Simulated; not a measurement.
# ZrN/AlN/Zr: conductance against the thickness of the layer, part 5 of 6

How fast does the current through ZrN/AlN/Zr fall with each added layer? The lower electrode is ZrN rock salt(111), the upper one Zr hcp(0001); the barrier is AlN wurtzite(0001) (whole bilayers). In the first transport cell, after relaxation, the nearest pair of electrode and barrier is Zr–N at 2.17 Å, along the normal, at the lower face and Zr–N at 2.87 Å, along the normal, at the upper one. All share a net of side 3.253 Å, which strains the lower electrode by +0.0 %, the upper one by +0.7 % and the barrier by +3.9 %, against typed lattice constants near PBE's. The first steps treat the bulk electrodes alone.

PBE DFT, plane waves, PAW files (the session's first sound run).

So far, transmission at the Fermi level (a spin, zone mean): step 5 (T(E) of the junction) 0.00126; step 6 (conductance, atomic planes in the barrier 4, gap between the electrodes 7.45 Å) 0.0390; step 7 (conductance, 34 atoms) 0.00173. Also channels of the lower lead: step 5 1.38; step 7 1.35.

### 8. Conductance on a fine mesh, atomic planes in the barrier 12, gap between the electrodes 17.23 Å

Level of this step: PBE DFT, plane waves, PAW files; ballistic transmission by layer matching between semi-infinite leads.

System of this step: ZrN/AlN/Zr. The cell holds 38 atoms: 19 Zr, 13 N and 6 Al. Cell: a = 3.253 Å, b = 3.253 Å, c = 75.329 Å, α = 90.0°, β = 90.0°, γ = 120.0°. Regions: left electrode, 15 atoms (8 Zr and 7 N); barrier, 12 atoms (6 N and 6 Al); right electrode, 11 atoms (11 Zr). Vacuum lies along c.

Barrier layers are added or taken out in the middle, and the relaxed faces stay.

The input, input.yaml:

```yaml
crystal:
  lattice:
    - [3.253, 0.0, 0.0]
    - [-1.6265, 2.8171806385, 0.0]
    - [0.0, 0.0, 75.328710853]
  atoms:
    - { symbol: Zr, position: [0.33333333, 0.66666667, 0.092926056] }
    - { symbol: "N", position: [0.66666667, 0.33333333, 0.1105158171] }
    - { symbol: Zr, position: [0.0, 0.0, 0.1281055782] }
    - { symbol: "N", position: [0.33333333, 0.66666667, 0.1456953394] }
    - { symbol: Zr, position: [0.66666667, 0.33333333, 0.1632851005] }
    - { symbol: "N", position: [0.0, 0.0, 0.1808748616] }
    - { symbol: Zr, position: [0.33333333, 0.66666667, 0.1984646228] }
    - { symbol: "N", position: [0.66666667, 0.33333333, 0.2160543839] }
    - { symbol: Zr, position: [0.0, 0.0, 0.233644145] }
    - { symbol: "N", position: [0.33333333, 0.66666667, 0.2512339061] }
    - { symbol: Zr, position: [0.66666667, 0.33333333, 0.2688236673] }
    - { symbol: "N", position: [0.0, 0.0, 0.2864134284] }
    - { symbol: Zr, position: [0.33333333, 0.66666667, 0.3040031895] }
    - { symbol: "N", position: [0.66666667, 0.33333333, 0.3215929507] }
    - { symbol: Zr, position: [0.0, 0.0, 0.336601975] }
    - { symbol: "N", position: [0.0, 0.0, 0.3654383295] }
    - { symbol: Al, position: [0.33333333, 0.66666667, 0.3718062675] }
    - { symbol: "N", position: [0.33333333, 0.66666667, 0.397324692] }
    - { symbol: Al, position: [0.0, 0.0, 0.4042096927] }
    - { symbol: "N", position: [0.0, 0.0, 0.4297674841] }
    - { symbol: Al, position: [0.33333333, 0.66666667, 0.4367235818] }
    - { symbol: "N", position: [0.33333333, 0.66666667, 0.4622501273] }
    - { symbol: Al, position: [0.0, 0.0, 0.469135128] }
    - { symbol: "N", position: [0.0, 0.0, 0.4946929194] }
    - { symbol: Al, position: [0.33333333, 0.66666667, 0.5016490171] }
    - { symbol: "N", position: [0.33333333, 0.66666667, 0.5271755626] }
    - { symbol: Al, position: [0.0, 0.0, 0.5343739657] }
    - { symbol: Zr, position: [0.33333333, 0.66666667, 0.5653360803] }
    - { symbol: Zr, position: [0.0, 0.0, 0.5994556693] }
    - { symbol: Zr, position: [0.33333333, 0.66666667, 0.6336354776] }
    - { symbol: Zr, position: [0.0, 0.0, 0.6678152859] }
    - { symbol: Zr, position: [0.33333333, 0.66666667, 0.7019950942] }
    - { symbol: Zr, position: [0.0, 0.0, 0.7361749025] }
    - { symbol: Zr, position: [0.33333333, 0.66666667, 0.7703547108] }
    - { symbol: Zr, position: [0.0, 0.0, 0.8045345191] }
    - { symbol: Zr, position: [0.33333333, 0.66666667, 0.8387143274] }
    - { symbol: Zr, position: [0.0, 0.0, 0.8728941357] }
    - { symbol: Zr, position: [0.33333333, 0.66666667, 0.907073944] }
kpoints:
  mp_grid: { grid: [12, 12, 1] }
scf:
  occupations: { method: fermi_dirac, width: 0.1 }
  max_iter: 150
hamiltonian:
  xc: pbe
output:
  transmission:
    kmesh: [30, 30]
    e_range: [-0.26, 0.27]
    de: 0.0375
    leads: [[6, 8], [32, 34]]
```

Command:

```bash
> dft run input.yaml --threads 4 --pin off --max-ram 12288MiB --backend cpu --events-out ev --progress --plain --runs-dir out
```

Numbers of over 12 decimals in the logs are rounded to 6 here.

The log of the run:

```text
[...]
Crystal: 38 atoms, lattice volume = 690.334 Å³
Basis set: ecut = 420 eV, 13763 PW (Γ)
Bands: 194, of which v1, the nominal top of the filled ones, is band 156 counted from 1 (155 counted from 0)
Symmetry: 6 space group operations
[...]
k-points: 19 of 144 (time reversal used)
[...]
channels       : 1.353333e0 a spin
[...]
slowest decay  : 0.0404 /Å at (0.3333, 0.3000)
[...]
filled         : 44.2 meV under the level at which it is neutral
    channels       : 6.577778e-1 a spin
[...]
slowest decay  : 0.0179 /Å at (0.2333, 0.2000)
  junction   : crystal 0 to crystal 1, 17.45 to 50.90 Å
    transmission   : 1.086393e-4 a spin
[...]
resistance     : 4.2534e0 Ω µm² beyond half of each lead's own
[key lines of the parts left out:]
SCF converged after 12 iterations
Free energy (F): -87747.554989 eV
Fermi energy:    11.042250 eV
```

Run time: 5.9 min. Hardware: 4 threads of Intel Xeon Platinum 8375C at 2.90GHz (Ice Lake), shared host; peak memory 3.7 GiB.

One spin. The transmission, zone mean by energy, zero at the Fermi level:

| energy (eV) | transmission, zone mean |
| --- | --- |
| -0.260 | 2.8e-6 |
| -0.223 | 7.6e-6 |
| -0.185 | 1.6e-5 |
| -0.147 | 2.6e-5 |
| -0.110 | 4.1e-5 |
| -0.072 | 8.3e-5 |
| -0.035 | 1.1e-4 |
| 0.003 | 1.1e-4 |
| 0.040 | 3.9e-4 |
| 0.077 | 3.4e-4 |
| 0.115 | 2.9e-4 |
| 0.152 | 2.6e-4 |
| 0.190 | 2.3e-4 |
| 0.228 | 2.2e-4 |
| 0.265 | 2.1e-4 |

G = 2.4e11 S/m² (1/G = 4.25 Ω µm²), 0.093 times the step before of this kind. The largest error estimate is 104 %, from the mesh across the current. In the worse lead the potential repeats within 28 meV, which the program flags as too much for a lead, so G carries that doubt.

### 9. Conductance on a fine mesh, atomic planes in the barrier 16, gap between the electrodes 22.12 Å

System of this step: ZrN/AlN/Zr. The cell holds 42 atoms: 19 Zr, 15 N and 8 Al. Cell: a = 3.253 Å, b = 3.253 Å, c = 80.219 Å, α = 90.0°, β = 90.0°, γ = 120.0°. Regions: left electrode, 15 atoms (8 Zr and 7 N); barrier, 16 atoms (8 N and 8 Al); right electrode, 11 atoms (11 Zr). Vacuum lies along c.

Barrier layers are added or taken out in the middle, and the relaxed faces stay.

The input, input.yaml:

```yaml
crystal:
  lattice:
    - [3.253, 0.0, 0.0]
    - [-1.6265, 2.8171806385, 0.0]
    - [0.0, 0.0, 80.2194601956]
  atoms:
    - { symbol: Zr, position: [0.33333333, 0.66666667, 0.0872606221] }
    - { symbol: "N", position: [0.66666667, 0.33333333, 0.1037779862] }
    - { symbol: Zr, position: [0.0, 0.0, 0.1202953502] }
    - { symbol: "N", position: [0.33333333, 0.66666667, 0.1368127143] }
    - { symbol: Zr, position: [0.66666667, 0.33333333, 0.1533300784] }
    - { symbol: "N", position: [0.0, 0.0, 0.1698474425] }
    - { symbol: Zr, position: [0.33333333, 0.66666667, 0.1863648066] }
    - { symbol: "N", position: [0.66666667, 0.33333333, 0.2028821706] }
    - { symbol: Zr, position: [0.0, 0.0, 0.2193995347] }
    - { symbol: "N", position: [0.33333333, 0.66666667, 0.2359168988] }
    - { symbol: Zr, position: [0.66666667, 0.33333333, 0.2524342629] }
    - { symbol: "N", position: [0.0, 0.0, 0.268951627] }
    - { symbol: Zr, position: [0.33333333, 0.66666667, 0.285468991] }
    - { symbol: "N", position: [0.66666667, 0.33333333, 0.3019863551] }
    - { symbol: Zr, position: [0.0, 0.0, 0.3160803225] }
    - { symbol: "N", position: [0.0, 0.0, 0.3431586075] }
    - { symbol: Al, position: [0.33333333, 0.66666667, 0.3491383107] }
    - { symbol: "N", position: [0.33333333, 0.66666667, 0.3731009504] }
    - { symbol: Al, position: [0.0, 0.0, 0.3795661925] }
    - { symbol: "N", position: [0.0, 0.0, 0.403565799] }
    - { symbol: Al, position: [0.33333333, 0.66666667, 0.4100978034] }
    - { symbol: "N", position: [0.33333333, 0.66666667, 0.434068069] }
    - { symbol: Al, position: [0.0, 0.0, 0.440533311] }
    - { symbol: "N", position: [0.0, 0.0, 0.4645329176] }
    - { symbol: Al, position: [0.33333333, 0.66666667, 0.471064922] }
    - { symbol: "N", position: [0.33333333, 0.66666667, 0.4950351876] }
    - { symbol: Al, position: [0.0, 0.0, 0.5015004296] }
    - { symbol: "N", position: [0.0, 0.0, 0.5255000361] }
    - { symbol: Al, position: [0.33333333, 0.66666667, 0.5320320406] }
    - { symbol: "N", position: [0.33333333, 0.66666667, 0.5560023062] }
    - { symbol: Al, position: [0.0, 0.0, 0.5627618434] }
    - { symbol: Zr, position: [0.33333333, 0.66666667, 0.591836287] }
    - { symbol: Zr, position: [0.0, 0.0, 0.623875703] }
    - { symbol: Zr, position: [0.33333333, 0.66666667, 0.6559716668] }
    - { symbol: Zr, position: [0.0, 0.0, 0.6880676307] }
    - { symbol: Zr, position: [0.33333333, 0.66666667, 0.7201635946] }
    - { symbol: Zr, position: [0.0, 0.0, 0.7522595585] }
    - { symbol: Zr, position: [0.33333333, 0.66666667, 0.7843555224] }
    - { symbol: Zr, position: [0.0, 0.0, 0.8164514863] }
    - { symbol: Zr, position: [0.33333333, 0.66666667, 0.8485474501] }
    - { symbol: Zr, position: [0.0, 0.0, 0.880643414] }
    - { symbol: Zr, position: [0.33333333, 0.66666667, 0.9127393779] }
kpoints:
  mp_grid: { grid: [12, 12, 1] }
scf:
  occupations: { method: fermi_dirac, width: 0.1 }
  max_iter: 150
hamiltonian:
  xc: pbe
output:
  transmission:
    kmesh: [30, 30]
    e_range: [-0.26, 0.27]
    de: 0.0375
    leads: [[6, 8], [36, 38]]
```

The log of the run:

```text
[...]
Crystal: 42 atoms, lattice volume = 735.154 Å³
Basis set: ecut = 420 eV, 14633 PW (Γ)
Bands: 206, of which v1, the nominal top of the filled ones, is band 164 counted from 1 (163 counted from 0)
Symmetry: 6 space group operations
[...]
k-points: 19 of 144 (time reversal used)
[...]
channels       : 1.353333e0 a spin
[...]
slowest decay  : 0.0404 /Å at (0.3333, 0.3000)
[...]
filled         : 44.2 meV under the level at which it is neutral
    channels       : 6.577778e-1 a spin
[...]
slowest decay  : 0.0179 /Å at (0.2333, 0.2000)
  junction   : crystal 0 to crystal 1, 17.45 to 55.79 Å
    transmission   : 7.684913e-6 a spin
[...]
resistance     : 4.7976e1 Ω µm² beyond half of each lead's own
[key lines of the parts left out:]
SCF converged after 13 iterations
Free energy (F): -89595.897986 eV
Fermi energy:    10.898267 eV
```

Run time: 6.4 min. Hardware: 4 threads; peak memory 4.1 GiB.

G = 2.1e10 S/m² (1/G = 48.0 Ω µm²), 0.089 times the step before of this kind. The largest error estimate is 119 %, from the mesh across the current. In the worse lead the potential repeats within 28 meV, which the program flags as too much for a lead, so G carries that doubt.

### 10. The series together

Times are for 4 threads of Intel Xeon Platinum 8375C at 2.90GHz (Ice Lake), shared host. Results by setting:

| no. | gap between the electrodes (Å) | junction conductance (S/m²) | resistance-area product beyond the leads (Ω um²) | time | memory (GiB) |
| --- | --- | --- | --- | --- | --- |
| 1 | 7.45 | 3.59e13 | 0.02654 | 4.5 min | 3.0 |
| 2 | 12.34 | 2.52e12 | 0.3957 | 5.2 min | 3.3 |
| 3 | 17.23 | 2.35e11 | 4.253 | 5.9 min | 3.7 |
| 4 | 22.12 | 2.08e10 | 47.98 | 6.4 min | 4.1 |

The runs together. Transmission, zone mean against energy, zero at the Fermi level:

| energy (eV) | 7.45 | 12.34 | 17.23 | 22.12 |
| --- | --- | --- | --- | --- |
| -0.260 | 0.0175 | 2.0e-4 | 2.8e-6 | 9.0e-8 |
| -0.223 | 0.0153 | 2.7e-4 | 7.6e-6 | 3.5e-7 |
| -0.185 | 0.0170 | 4.1e-4 | 1.6e-5 | 7.7e-7 |
| -0.147 | 0.0231 | 6.7e-4 | 2.6e-5 | 1.2e-6 |
| -0.110 | 0.0275 | 8.8e-4 | 4.1e-5 | 2.2e-6 |
| -0.072 | 0.0345 | 0.00144 | 8.3e-5 | 5.5e-6 |
| -0.035 | 0.0357 | 0.00165 | 1.1e-4 | 7.6e-6 |
| 0.003 | 0.0390 | 0.00173 | 1.1e-4 | 7.7e-6 |
| 0.040 | 0.0511 | 0.00427 | 3.9e-4 | 3.5e-5 |
| 0.077 | 0.0579 | 0.00407 | 3.4e-4 | 3.1e-5 |
| 0.115 | 0.0649 | 0.00370 | 2.9e-4 | 2.6e-5 |
| 0.152 | 0.0719 | 0.00347 | 2.6e-4 | 2.2e-5 |
| 0.190 | 0.0809 | 0.00335 | 2.3e-4 | 2.1e-5 |
| 0.228 | 0.0805 | 0.00337 | 2.2e-4 | 1.9e-5 |
| 0.265 | 0.100 | 0.00369 | 2.1e-4 | 1.8e-5 |

### 11. Decay with thickness

This step: Fit of the logarithm of the conductance against the barrier's thickness, from PBE DFT, plane waves, PAW files.

No new run: the logarithm is fitted against the thickness.

Numbers from this step:

| Quantity | Value |
| --- | --- |
| decay constant of the conductance | 0.51 Å⁻¹ |
| r.m.s. misfit of ln G | 0.07 |

From the end points alone, β = ln(3.59e+13 / 2.08e+10) / 14.67 Å = 7.45 / 14.67 Å = 0.51 Å⁻¹. One end point carries an error estimate of 119 %; a factor of 2.2 on it would move β by 0.05 Å⁻¹.

(Continued in part 6 of 6.)

[Logs are printed without paths, hosts, clocks, repeated set-up lines and the standing remarks that a program may print on its own settings, such as how far it seeks lower states.]

[Hosts, paths, dates, database ids (printed as entryN), source tags and the programs' standing remarks are cut or masked in the printed files.]
